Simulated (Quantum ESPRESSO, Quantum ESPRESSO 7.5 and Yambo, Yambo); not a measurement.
## PbO2 (1T monolayer): G0W0 on several meshes in Yambo

Wanted: mesh dependence of G0W0 for PbO2 (1T monolayer).

Program: Quantum ESPRESSO 7.5 and Yambo 5.3.0. Level of theory: PBE and many-body steps on it, plane waves. Results are calculated unless marked as measured.

Report form: the programs' logs are mostly left out.

## 1. The starting structure

The cell holds 3 atoms: 1 Pb and 2 O. Its edges and angles: a = 3.418 Å, b = 3.418 Å, c = 14.000 Å, α = 90.0°, β = 90.0°, γ = 120.0°. Vacuum lies along c.

The structure was relaxed with PBE. The runs that relaxed it are not among those shown. Spin-orbit coupling is left out unless a step names it.

## 2. Empty states on the mesh, 9×9×1 mesh, 126 bands

This step: Quantum ESPRESSO 7.5; DFT, PBE, plane waves, norm-conserving pseudopotentials.

The sums over transitions need many empty states on a uniform mesh; this step solves for them.

Contents of pw.in:

```
&control
  calculation = 'nscf'
  prefix = 'x'
  outdir = 'o'
  pseudo_dir = 'pseudo'
/
&system
  ibrav = 0
  nat = 3
  ntyp = 2
  ecutwfc = 72.0
  nbnd = 126
  force_symmorphic = .true.
/
&electrons
  conv_thr = 1e-9
  electron_maxstep = 80
  diago_full_acc = .true.
  diago_thr_init = 5e-6
/
ATOMIC_SPECIES
  Pb 207.2 Pb.upf
  O 15.999 O.upf
CELL_PARAMETERS angstrom
  3.4177735465 -0.0000000001 0.0000000000
  -1.7088867731 2.9598787157 0.0000000000
  0.0000000000 0.0000000000 14.0000000000
ATOMIC_POSITIONS crystal
  Pb 0.0000000000 0.0000000000 0.5000000000
  O 0.3333333333 0.6666666667 0.5761569020
  O 0.6666666667 0.3333333333 0.4238430980
K_POINTS automatic
  9 9 1 0 0 0
```

Launch:

```bash
> OMP_NUM_THREADS=1 mpirun -n 4 pw.x -nk 4 -in pw.in > pw.out
```

The job ended after 29 s (4 MPI ranks of Arm Neoverse V2, shared host; peak memory 0.68 GiB; 2 min of CPU time).

This step gave:

```yaml
gap: 1.245 eV
k_of_the_valence_top: 0.2222, 0.3333, 0
k_of_the_conduction_bottom: 0, 0, 0
least_direct_gap: 1.604 eV
k_points_computed: 12
lowest_point_of_the_top_converged_band_above_the_valence_top: 51.6768 eV
```

On this mesh the gap is 1.245 eV.

The density comes from a self-consistent run that is not shown.

## 3. Conversion and set-up

This step: Yambo 5.3.0; conversion and set-up on PBE, plane waves, norm-conserving pseudopotentials.

The states are converted to the many-body program's format and the q mesh is built.

Launch:

```bash
> (cd o/x.save; p2y > p2y.log; mv SAVE ../..); yambo > setup.log
```

## 4. 9×9×1

Now the one-shot GW correction: screening in the RPA, then the self-energy of the levels asked for.

This step: G0W0 on PBE, plane waves, norm-conserving pseudopotentials.

Contents of gw2.in:

```
HF_and_locXC
gw0
dyson
ppa
em1d
rim_cut
rim_w
RandQpts= 3000000
RandGvec= 100 RL
CUTGeo= "slab z"
RandGvecW= 9 RL
EXXRLvcs= 72 Ry
VXCRLvcs= 288 Ry
Chimod= "HARTREE"
% BndsRnXp
 1 | 65 |
%
NGsBlkXp= 6.5 Ry
% LongDrXp
 1 | 1 | 0 |
%
% GbndRnge
 1 | 65 |
%
DysSolver= "n"
ExtendOut
PPAPntXp= 27.21138 eV
% QPkrange
 11 | 11 | 12 | 15 |
 1 | 1 | 12 | 15 |
%
```

Launch:

```bash
> OMP_NUM_THREADS=1 mpirun -n 4 yambo -F gw2.in -J gw2 -C gw2 > gw2.log
```

This step gave:

| Property | Result |
| --- | --- |
| G0W0 gap on the points computed | 2.620 eV |
| starting gap on the mesh | 1.245 eV |
| k of the valence top | 0.2222, 0.3333, 0 |
| k of the conduction bottom | 0, 0, 0 |
| least direct G0W0 gap on the computed points | 2.742 eV |
| Z at the valence top | 0.7268 |
| Z at the conduction bottom | 0.7747 |

The gap on the mesh goes from 1.24 eV to 2.62 eV, a correction of +1.38 eV.

## 5. Empty states on the mesh, 6×6×1 mesh, 65 bands

This step: Quantum ESPRESSO 7.5; DFT, PBE, plane waves, norm-conserving pseudopotentials.

Changes to pw.in since step 2:

```diff
@@ -11,3 +11,3 @@
   ecutwfc = 72.0
-  nbnd = 126
+  nbnd = 65
   force_symmorphic = .true.
@@ -32,2 +32,2 @@
 K_POINTS automatic
-  9 9 1 0 0 0
+  6 6 1 0 0 0
```

Launch:

```bash
> OMP_NUM_THREADS=1 mpirun -n 4 pw.x -nk 4 -in pw.in > pw.out
```

The job ended after 9 s (4 MPI ranks; peak memory 0.5 GiB).

Numbers from this step:

```yaml
gap: 1.247 eV
k_of_the_valence_top: 0.1667, 0.3333, 0
k_of_the_conduction_bottom: 0, 0, 0
least_direct_gap: 1.604 eV
k_points_computed: 7
lowest_point_of_the_top_converged_band_above_the_valence_top: 31.04 eV
```

On this mesh the gap is 1.247 eV.

## 6. Conversion and set-up

This step: Yambo 5.3.0; conversion and set-up on PBE, plane waves, norm-conserving pseudopotentials.

Launch:

```bash
> (cd o/x.save; p2y > p2y.log; mv SAVE ../..); yambo > setup.log
```

## 7. 6×6×1

This step: G0W0 on PBE, plane waves, norm-conserving pseudopotentials.

gw10.in, as its differences from gw2.in of step 4:

```diff
@@ -28,3 +28,3 @@
 % QPkrange
- 11 | 11 | 12 | 15 |
+ 6 | 6 | 12 | 15 |
  1 | 1 | 12 | 15 |
```

Launch:

```bash
> OMP_NUM_THREADS=1 mpirun -n 4 yambo -F gw10.in -J gw10 -C gw10 > gw10.log
```

Numbers from this step:

- G0W0 gap on the points computed: 2.674 eV
- starting gap on the mesh: 1.247 eV
- k of the valence top: 0.1667, 0.3333, 0
- k of the conduction bottom: 0, 0, 0
- least direct G0W0 gap on the computed points: 2.789 eV
- Z at the valence top: 0.7266
- Z at the conduction bottom: 0.7738

Against G0W0 in Yambo (9×9×1 mesh, 65 bands, screening to 88.4 eV, Godby-Needs plasmon pole), the gap moves by +0.054 eV.

## 8. The runs together

| run | mesh | bands | screening cutoff (eV) | DFT gap (eV) | gap on the mesh (eV) | direct (eV) |
| --- | --- | --- | --- | --- | --- | --- |
| 9×9×1 | 9×9×1 | 65 | 88.4 | 1.245 | 2.620 | 2.742 |
| 6×6×1 | 6×6×1 | 65 | 88.4 | 1.247 | 2.674 | 2.789 |

## 9. What came out

| Property | Result |
| --- | --- |
| 9×9×1 | 2.620 eV |
| 6×6×1 | 2.674 eV |
| known limits | not at the basis limit; exchange with frozen shells missing; no spin-orbit coupling |

In words: 6×6×1: +0.054 eV against 9×9×1. Bands and cutoff are finite, so the gap is not at the basis limit. The miss can reach some tenths of an eV and take either sign; the mesh is an error of its own. In the G0W0 runs levels were corrected at 2 k points alone, so a gap called «on the mesh» is the least over those, and an edge elsewhere would be missed. Where an edge is built on 6p states of lead, bismuth or thallium, scalar-relativistic gaps usually stand too wide, by a few tenths to over one eV. The norm-conserving file of at least one element keeps a d shell over frozen s and p shells of the same row. Exchange with those shells is missing from the self-energy, an error of 0.3 to 0.9 eV in cases checked, whose sign depends on which edge lies on those atoms. The many-body steps are scalar-relativistic: spin-orbit coupling is not in them.

[Paths, hosts, dates, memory and timing lines, banners, echoed tables and standing remarks are left out of the program output.]

[Logs are printed without paths, hosts, clocks, repeated set-up lines and the standing remarks that a program may print on its own settings, such as how far it seeks lower states.]

[Runs of the session that timed out or met a known fault of the program may be left out.]

[Hosts, paths, dates, database ids (printed as entryN), source tags and the programs' standing remarks are cut or masked in the printed files.]
